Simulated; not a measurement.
# 1T-BiSeBr bilayer (like faces together) in a perpendicular field, part 2 of 4

Wanted: the out-of-plane response of the 1T-BiSeBr bilayer (like faces together). A positive field points along +c.

Plane-wave DFT, LDA, built-in PAW (the session's first sound run).

So far. Step 2 (Relaxation): The lattice constant a goes from 4.220 to 4.074 Å.

**3. Single point, field 0, start network**

A sawtooth potential applies the field, turning back in the middle of the vacuum. With the dipole correction the typed value is the field outside the slab. The induced dipole is small, so the SCF threshold is tight.

The cell differs from the one that the last finished run ended in (c 49.210 → 27.518 Å).

input.yaml reads:

```yaml
crystal:
  lattice:
    - [4.0740014015, 0.0, 0.0]
    - [-2.0370007007, 3.5281887087, 0.0]
    - [0.0, 0.0, 27.518133029]
  atoms:
    - { symbol: Br, position: [0.6666666667, 0.3333333333, 0.3270570714] }
    - { symbol: Bi, position: [0.0, 0.0, 0.3954116659] }
    - { symbol: Se, position: [0.3333333333, 0.6666666667, 0.4520827246] }
    - { symbol: Br, position: [0.0, 0.0, 0.6729429286] }
    - { symbol: Bi, position: [0.3333333333, 0.6666666667, 0.6046930903] }
    - { symbol: Se, position: [0.6666666667, 0.3333333333, 0.5480849093] }
kpoints:
  mp_grid: { grid: [12, 12, 1] }
  band_path:
    path: [[0, 0, 0], [0.5, 0, 0], [0.33333333, 0.33333333, 0], [0, 0, 0]]
    npoints: 16
hamiltonian:
  xc: lda
scf:
  occupations: { method: fermi_dirac, width: 0.02585 }
  convergence: { dr2_threshold: 1.0e-10 }
efield:
  axis: 3
  dipole_correction: true
  ramp_position: 0.97
  ramp_width: 0.06
  amplitude: 0
output:
  dos: { projected: true, e_range: [-6, 5] }
  bader: true
  write_potential: true
  write_density: true
  volumetric_format: npy
  elf: true
```

The run is started by

```bash
$ dft run input.yaml --threads 4 --pin off --max-ram 12288MiB --backend cpu --events-out ev --progress --plain --runs-dir out
```

Numbers of over 12 decimals in the logs are rounded to 6 here.

The log of the run:

```text
[...]
Crystal: 6 atoms, lattice volume = 395.541 Å³
Basis set: ecut = 420 eV, 7711 PW (Γ)
Bands: 46, of which v1, the nominal top of the filled ones, is band 38 counted from 1 (37 counted from 0)
Symmetry: 6 space group operations
[...]
k-points: 19 of 144 (time reversal used)
[...]
SCF iter   1: F=—  HF=-40328.951650 eV  |F-HF|=—  |Δ(HF+E_count)|=         —  Δρ=3.08e-3  dr2=4.38e-2  ethr=1.77e-3  p=-0.001 e·Å  D=-5.01e-4 V/Å  ΔV_dip=0.01 eV  dr2_dipole=4.99e-5  V_vac-E_F(+/−)=5.80/5.78 eV  ⟨swp⟩=12.2  Hψ=4560  notcnv=0  defer=1
efield: sawtooth ramp at fractional position 0.9700 (set: `efield.ramp_position`, or a place that a band, a saddle search or an elastic batch's reference lends), width 0.0600; the density the first Hamiltonian is built on has a dipole p = -0.001 e·Å; the dipole correction subtracts the counter field D = -5.01e-4 V/Å, which shifts the + side's vacuum level by +0.01 eV against the − side's; the planar-averaged density in the ramp window peaks in size at 9.1e-6 e/Å³
[...]
SCF iter   2: F=—  HF=-40328.946820 eV  |F-HF|=—  |Δ(HF+E_count)|=   4.83e-3  Δρ=1.62e-3  dr2=2.45e-2  ethr=5.76e-5  p=0.002 e·Å  D=1.11e-3 V/Å  ΔV_dip=-0.03 eV  dr2_dipole=1.10e-4  V_vac-E_F(+/−)=5.70/5.73 eV  ⟨swp⟩=3.3  Hψ=1501  notcnv=0  defer=38
[...]
SCF iter  12: F=-40328.944347 eV  HF=-40328.944347 eV  |F-HF|=6.55e-11  |Δ(HF+E_count)|=  4.37e-11  Δρ=5.25e-8  dr2=2.14e-11  ethr=1.00e-12  p=0.002 e·Å  D=7.70e-4 V/Å  ΔV_dip=-0.02 eV  dr2_dipole=3.26e-14  V_vac-E_F(+/−)=5.56/5.59 eV  ⟨swp⟩=10.8  Hψ=2946  notcnv=0
SCF 1 converged in 12 iterations: F = -40328.944347 eV  dr2 = 2.14e-11
[...]
NSCF: frozen V_eff on 49 k-points
efield: sawtooth ramp at fractional position 0.9700 (kept from the solve that this one continues, or follows in the run), width 0.0600; the density the first Hamiltonian is built on has a dipole p = 0.002 e·Å; the dipole correction subtracts the counter field D = 7.70e-4 V/Å, which shifts the + side's vacuum level by -0.02 eV against the − side's; the planar-averaged density in the ramp window peaks in size at 8.7e-6 e/Å³
[...]
SCF converged after 12 iterations
Free energy (F): -40328.944347 eV
[...]
Internal energy: -40328.944347 eV  (E = F + TS)
E sigma→0 (E₀):  -40328.944347 eV
Fermi energy:    0.205734 eV
Dipole field:    D = 0.000769 V/Å  (p = 0.001682 e·Å, saw-weighted, corrected)
Work function:   Φ+ = 5.5648 eV   Φ− = 5.5860 eV
Levels:          The Fermi level and band energies are counted from a zero that moves with the ramp; work functions are not
[...]
--- Band table (eV; the first three rows and the last of 19) ---
  k-point 0: bands = [... 34 lower, -1.7252, -1.4528, -1.4528, -0.2662, 0.6747, 0.8833, 1.9803, 1.9803, ... 4 higher]
  k-point 1: bands = [... 34 lower, -1.7527, -1.4699, -1.1452, -0.3668, 1.0091, 1.1245, 2.0146, 2.0870, ... 4 higher]
  k-point 2: bands = [... 34 lower, -1.7259, -1.5274, -0.9101, -0.7008, 1.2823, 1.5823, 2.2943, 2.3292, ... 4 higher]
  k-point 18: bands = [... 34 lower, -2.3584, -1.9001, -1.2749, -1.0782, 2.2588, 2.4019, 2.8542, 3.3396, ... 4 higher]
--- Bader charges: 6 sites ---
  site symbol  charge [e]  shift [e]
     0     Br     -0.4964     0.0000
     1     Bi      1.0828     0.0000
     2     Se     -0.5893     0.0000
     3     Br     -0.4959     0.0000
     4     Bi      1.0856     0.0000
     5     Se     -0.5868     0.0000
  estimated error of the sums over rays = 4.6e-4 e
```

It took 29 s on 4 threads of Arm Neoverse V2, shared host; peak memory 1.1 GiB; 1.9 min of CPU time.

This step gave:

- dipole along the normal: 0.001682 e·Å
- gap along the path: 0.9409 eV
- smallest direct gap along the path: 0.9409 eV
- step between the vacuum levels: -0.02118 eV
- ionisation energy, upper face: 6.037 eV
- electron affinity, upper face: 5.096 eV
- ionisation energy, lower face: 6.058 eV
- gap, the smaller of path and mesh: 0.9409 eV

Running mean over a fixed 2.7 Å (it still follows the layers) of the planar mean; the ramp of the sawtooth is left out. Electron's electrostatic potential energy less the Fermi level against z:

```
z (Å)  electron's electrostatic potential energy less the Fermi level (eV)
  3.5                                                                 5.59
  4.0                                                                 5.59
  4.5                                                                 5.59
  5.0                                                                 5.59
  5.5                                                                 5.58
  6.0                                                                 5.56
  6.5                                                                 5.47
  7.0                                                                 4.99
  7.5                                                                 3.28
  8.0                                                                 1.03
  8.5                                                               -0.506
  9.0                                                                -2.10
  9.5                                                                -4.92
 10.0                                                                -6.99
 10.5                                                                -6.92
 11.0                                                                -6.59
 11.5                                                                -6.59
 12.0                                                                -5.07
 12.5                                                                -2.08
 13.0                                                              -0.0278
 13.5                                                                0.610
 14.0                                                                0.619
 14.5                                                               0.0229
 15.0                                                                -1.96
 15.5                                                                -4.97
 16.0                                                                -6.58
 16.5                                                                -6.60
 17.0                                                                -6.92
 17.5                                                                -7.06
 18.0                                                                -5.06
 18.5                                                                -2.21
 19.0                                                               -0.574
 19.5                                                                0.933
 20.0                                                                 3.18
 20.5                                                                 4.93
 21.0                                                                 5.44
 21.5                                                                 5.54
 22.0                                                                 5.56
 22.5                                                                 5.56
 23.0                                                                 5.56
 23.5                                                                 5.56
 24.0                                                                 5.56
```

The density of states has structure finer than the step of the table below, so its rows give means over 0.25 eV, whole bins alone (the curve runs from -6 to 2.46 eV). Peaks (eV: height): -4.730: 10.8, -2.750: 17.7, -2.690: 15.0, -2.090: 18.0, -1.950: 12.5, -1.510: 26.5, 2.410: 23.0.

Density of states against energy, zero at the Fermi level of the run, which the smearing sets inside the gap; means over each step:

```
energy (eV)  density of states (states/eV a cell)
      -5.75                                     0
      -5.50                                 0.412
      -5.25                                  3.42
      -5.00                                  4.61
      -4.75                                  3.40
      -4.50                                  3.87
      -4.25                                  4.58
      -4.00                                  7.00
      -3.75                                  7.02
      -3.50                                  4.99
      -3.25                                  4.39
      -3.00                                  4.62
      -2.75                                  9.77
      -2.50                                  6.43
      -2.25                                  5.27
      -2.00                                  8.18
      -1.75                                  4.34
      -1.50                                  6.75
      -1.25                                  5.10
      -1.00                                  2.57
      -0.75                                 0.548
      -0.50                                 0.259
      -0.25                                     0
       0.00                                     0
       0.25                                     0
       0.50                                0.0367
       0.75                                 0.315
       1.00                                 0.757
       1.25                                  2.55
       1.50                                  2.66
       1.75                                  5.26
       2.00                                  5.78
       2.25                                  4.32
```

Projected DOS per atom over height of the atomic layer and energy from the Fermi level. Layers: Br Bi Se Se Bi Br from below.

Ten even steps from '_' (0.00 states/eV) to '@' (2.59 states/eV), each cell a mean:
```
..**::--##..
..**::::##..
__--....--__
__..____..__
____________
____________
____________
____________
____..______
::..====..::
--..++++..--
++..##**..++
++__====__++
@@__==++__@@
==..::::..==
++::::::::++
**--------**
--::::::::--
::::..::::::
::--::::--::
____________
____________
```
Columns: height of the atomic layer (Å) from 9 to 18.5 (not evenly spaced); rows upwards: energy from the Fermi level (eV) from -5.96 to 2.41.

The electronic bands at the labelled points (eV, zero at the Fermi level of the run, which the smearing sets inside the gap):

```
  point  band 35  band 36  band 37  band 38  band 39  band 40  band 41  band 42
      Γ    -1.93    -1.66    -1.66    -0.47     0.47     0.68     1.77     1.77
halfway    -1.96    -1.82    -1.47    -1.11     1.14     1.66     2.34     2.67
      M    -2.32    -1.99    -1.86    -1.59     1.29     1.65     2.49     2.95
halfway    -2.50    -2.11    -1.50    -1.41     1.94     2.14     2.35     2.78
      K    -2.56    -2.11    -1.48    -1.28     2.05     2.20     2.65     3.13
halfway    -2.29    -1.77    -1.33    -1.00     1.70     1.89     2.20     2.49
      Γ    -1.93    -1.66    -1.66    -0.47     0.47     0.68     1.77     1.77
```

Electrostatic potential energy in the ca plane at fractional y = 0.000, with atoms of Bi and Br within 0.2 Å of it. With pseudopotentials it is smooth inside the atoms' cores, unlike the true potential.

Ten even steps from '0' (-70 eV) to '9' (6 eV), each cell a mean:
```
99999999999999999730004899999999999999840005
99999999999999999862137899999999999999974348
99999999999999999987778999999999999999998889
99999999999999999999899999999999999889999999
99999999999999999999999999999999998888999999
99999999999999999999999999999999998888999999
99999999999999999999999999999999999888999999
99999999999999999988889999999999999999999999
99999999999999999875457899999999999999987678
99999999999999999840015899999999999999961026
99999999999999999720003799999999999999830004
```
Columns run along c (16.0 Å, from fractional 0.13 to 0.71 of the cell; values clipped at the 3rd and 97th percentile), rows up along a (4.1 Å). Atoms in or near the plane, at fractional coordinates: Bi at (0.40, 0.00), Br at (0.67, 0.00).

Valence density in the ca plane at fractional y = 0.000, with atoms of Bi and Br within 0.2 Å of it. It is the smooth field of the valence electrons, not physical close to the nuclei.

Ten steps, logarithmic in the rise over the least value, from '0' (0.0 e/Å³) to '9' (7.6 e/Å³), each cell a mean:
```
00000000000000012479996311000000000012455455
00000000000000012357875311000001111112355554
00000000000001112234443221100011111112234443
00000000000011222222222222111122222222222221
00000000000012332211122332211123333332211100
00000000000012333211122333211223333333211000
00000000000012232211222232211123333332211111
00000000000001222223333222110112222222223332
00000000000000112346654221100011111112345553
00000000000000012468985311000000000112355555
00000000000000012479997421000000000012454355
```
Columns run along c (16.0 Å, from fractional 0.13 to 0.71 of the cell), rows up along a (4.1 Å). Atoms in or near the plane, at fractional coordinates: Bi at (0.40, 0.00), Br at (0.67, 0.00).

ELF in the ca plane at fractional y = 0.000, with atoms of Bi and Br within 0.2 Å of it. It is the smooth field of the valence electrons, not physical close to the nuclei.

Ten even steps from '0' (0.00) to '9' (0.79), each cell a mean:
```
00000000000000000000135521253200000000000159
00000000000000000011124554543211000111110138
00000000000000001244322455434442001344322124
00000000000000013578753223346775103677543322
00000000000000024799985211368886214788644442
00000000000000025799985211368886214898744443
00000000000000014689873212357875213788643332
00000000000000002466532344345653102465432223
00000000000000000122223555543321000122211126
00000000000000000000125532353210000000000149
00000000000000000000135413254200000000000169
```
Columns run along c (16.0 Å, from fractional 0.07 to 0.65 of the cell), rows up along a (4.1 Å). Atoms in or near the plane, at fractional coordinates: Bi at (0.40, 0.00).

The gap is 0.94 eV, with the valence edge 6.04 eV and the conduction edge 5.10 eV under the upper vacuum level. Spin-orbit coupling, left out in this run, matters for the bands of elements this heavy.

**4. Single point, field 0.1 V/Å**

Changes to input.yaml since step 3:

```diff
@@ -25,8 +25,6 @@
   dipole_correction: true
-  ramp_position: 0.97
-  ramp_width: 0.06
-  amplitude: 0
+  ramp_position: 0.96
+  ramp_width: 0.0799
+  amplitude: 0.1
 output:
-  dos: { projected: true, e_range: [-6, 5] }
-  bader: true
   write_potential: true
@@ -34,2 +32 @@
   volumetric_format: npy
-  elf: true
```

The log of the run:

```text
[...]
Crystal: 6 atoms, lattice volume = 395.541 Å³
Basis set: ecut = 420 eV, 7711 PW (Γ)
Bands: 46, of which v1, the nominal top of the filled ones, is band 38 counted from 1 (37 counted from 0)
Symmetry: 6 space group operations
[...]
k-points: 19 of 144 (time reversal used)
[...]
k-point 0: bands = [... 34 lower, -1.7267, -1.4517, -1.4517, -0.2636, 0.6632, 0.8921, 1.9763, 1.9763, ... 4 higher]
  k-point 1: bands = [... 34 lower, -1.7545, -1.4686, -1.1455, -0.3655, 0.9973, 1.1342, 2.0163, 2.0830, ... 4 higher]
  k-point 2: bands = [... 34 lower, -1.7257, -1.5257, -0.9116, -0.6995, 1.2801, 1.5851, 2.2886, 2.3256, ... 4 higher]
  k-point 18: bands = [... 34 lower, -2.3784, -1.8963, -1.3037, -1.0558, 2.2499, 2.4261, 2.8289, 3.3471, ... 4 higher]
[key lines of the parts left out:]
SCF converged after 14 iterations
Free energy (F): -40328.948717 eV
Fermi energy:    0.201243 eV
Dipole field:    D = 0.039214 V/Å  (p = 0.085718 e·Å, saw-weighted, corrected)
```

It took 23 s on 4 threads; peak memory 0.96 GiB.

The dipole is 0.0857 e·Å, 0.0840 e·Å from its value without field, and the gap 0.927 eV.

**5. Atoms held, field -0.1 V/Å**

Changes to input.yaml since step 4:

```diff
@@ -27,3 +27,3 @@
   ramp_width: 0.0799
-  amplitude: 0.1
+  amplitude: -0.1
 output:
```

The log of the run:

```text
[...]
Crystal: 6 atoms, lattice volume = 395.541 Å³
Basis set: ecut = 420 eV, 7711 PW (Γ)
Bands: 46, of which v1, the nominal top of the filled ones, is band 38 counted from 1 (37 counted from 0)
Symmetry: 6 space group operations
[...]
k-points: 19 of 144 (time reversal used)
[...]
k-point 0: bands = [... 34 lower, -1.7295, -1.4490, -1.4490, -0.2696, 0.6788, 0.8813, 1.9733, 1.9733, ... 4 higher]
  k-point 1: bands = [... 34 lower, -1.7570, -1.4660, -1.1445, -0.3680, 1.0065, 1.1278, 1.9991, 2.0807, ... 4 higher]
  k-point 2: bands = [... 34 lower, -1.7265, -1.5233, -0.9130, -0.6979, 1.2788, 1.5831, 2.2929, 2.3245, ... 4 higher]
  k-point 18: bands = [... 34 lower, -2.3396, -1.9017, -1.2463, -1.1002, 2.2654, 2.3766, 2.8782, 3.3330, ... 4 higher]
[key lines of the parts left out:]
SCF converged after 14 iterations
Free energy (F): -40328.948380 eV
Fermi energy:    0.206198 eV
Dipole field:    D = -0.037678 V/Å  (p = -0.082359 e·Å, saw-weighted, corrected)
```

It took 23 s on 4 threads; peak memory 0.96 GiB.

The dipole is -0.0824 e·Å, -0.0840 e·Å from its value without field, and the gap 0.948 eV.

**6. Atoms held, field 0.5 V/Å**

Changes to input.yaml since step 5:

```diff
@@ -25,5 +25,5 @@
   dipole_correction: true
-  ramp_position: 0.96
-  ramp_width: 0.0799
-  amplitude: -0.1
+  ramp_position: 0.9007
+  ramp_width: 0.1987
+  amplitude: 0.5
 output:
```

The log of the run:

```text
[...]
Crystal: 6 atoms, lattice volume = 395.541 Å³
Basis set: ecut = 420 eV, 7711 PW (Γ)
Bands: 46, of which v1, the nominal top of the filled ones, is band 38 counted from 1 (37 counted from 0)
Symmetry: 6 space group operations
[...]
k-points: 19 of 144 (time reversal used)
[...]
k-point 0: bands = [... 34 lower, -1.7817, -1.4086, -1.4086, -0.2626, 0.5746, 0.9623, 1.8911, 1.8911, ... 4 higher]
  k-point 1: bands = [... 34 lower, -1.7964, -1.4226, -1.1429, -0.3601, 0.8905, 1.2170, 1.9286, 2.0003, ... 4 higher]
  k-point 2: bands = [... 34 lower, -1.7296, -1.4748, -0.9533, -0.6618, 1.2216, 1.6221, 2.2168, 2.2513, ... 4 higher]
  k-point 18: bands = [... 34 lower, -2.3041, -1.8629, -1.4189, -0.9673, 2.1934, 2.5106, 2.7173, 3.3834, ... 4 higher]
[key lines of the parts left out:]
SCF converged after 14 iterations
Free energy (F): -40329.050270 eV
Fermi energy:    0.157704 eV
Dipole field:    D = 0.193131 V/Å  (p = 0.422166 e·Å, saw-weighted, corrected)
```

It took 23 s on 4 threads; peak memory 0.96 GiB; 92 s of CPU time.

The dipole is 0.422 e·Å, 0.420 e·Å from its value without field, and the gap 0.837 eV.

**7. Atoms held, field -0.3 V/Å**

Changes to input.yaml since step 6:

```diff
@@ -25,6 +25,8 @@
   dipole_correction: true
-  ramp_position: 0.9007
-  ramp_width: 0.1987
-  amplitude: 0.5
+  ramp_position: 0.9574
+  ramp_width: 0.0852
+  amplitude: -0.3
 output:
+  dos: { projected: true, e_range: [-6, 5] }
+  bader: true
   write_potential: true
@@ -32 +34,2 @@
   volumetric_format: npy
+  elf: true
```

The log of the run:

```text
[...]
Crystal: 6 atoms, lattice volume = 395.541 Å³
Basis set: ecut = 420 eV, 7711 PW (Γ)
Bands: 46, of which v1, the nominal top of the filled ones, is band 38 counted from 1 (37 counted from 0)
Symmetry: 6 space group operations
[...]
k-points: 19 of 144 (time reversal used)
[...]
k-point 18: bands = [... 34 lower, -2.3059, -1.8971, -1.1897, -1.1431, 2.2721, 2.3235, 2.9225, 3.3229, ... 4 higher]
--- Bader charges: 6 sites ---
  site symbol  charge [e]  shift [e]
     0     Br     -0.4796     0.0000
     1     Bi      1.0891     0.0000
     2     Se     -0.5998     0.0000
     3     Br     -0.5126     0.0000
     4     Bi      1.0789     0.0000
     5     Se     -0.5761     0.0000
  estimated error of the sums over rays = 4.7e-4 e
[key lines of the parts left out:]
SCF converged after 15 iterations
Free energy (F): -40328.981662 eV
Fermi energy:    0.195011 eV
Dipole field:    D = -0.114590 V/Å  (p = -0.250483 e·Å, saw-weighted, corrected)
```

The job ended after 31 s (4 threads; peak memory 1.1 GiB; 2 min of CPU time).

The dipole is -0.250 e·Å, -0.252 e·Å from its value without field, and the gap 0.943 eV.

(Continued in part 3 of 4.)

[Logs are printed without paths, hosts, clocks, repeated set-up lines and the standing remarks that a program may print on its own settings, such as how far it seeks lower states.]

[Hosts, paths, dates, database ids (printed as entryN), source tags and the programs' standing remarks are cut or masked in the printed files.]

[Maps of the electrostatic potential energy from the program leave out the sawtooth potential of an applied field or a dipole correction, so their vacuum need not be flat; planar profiles and work functions include it.]
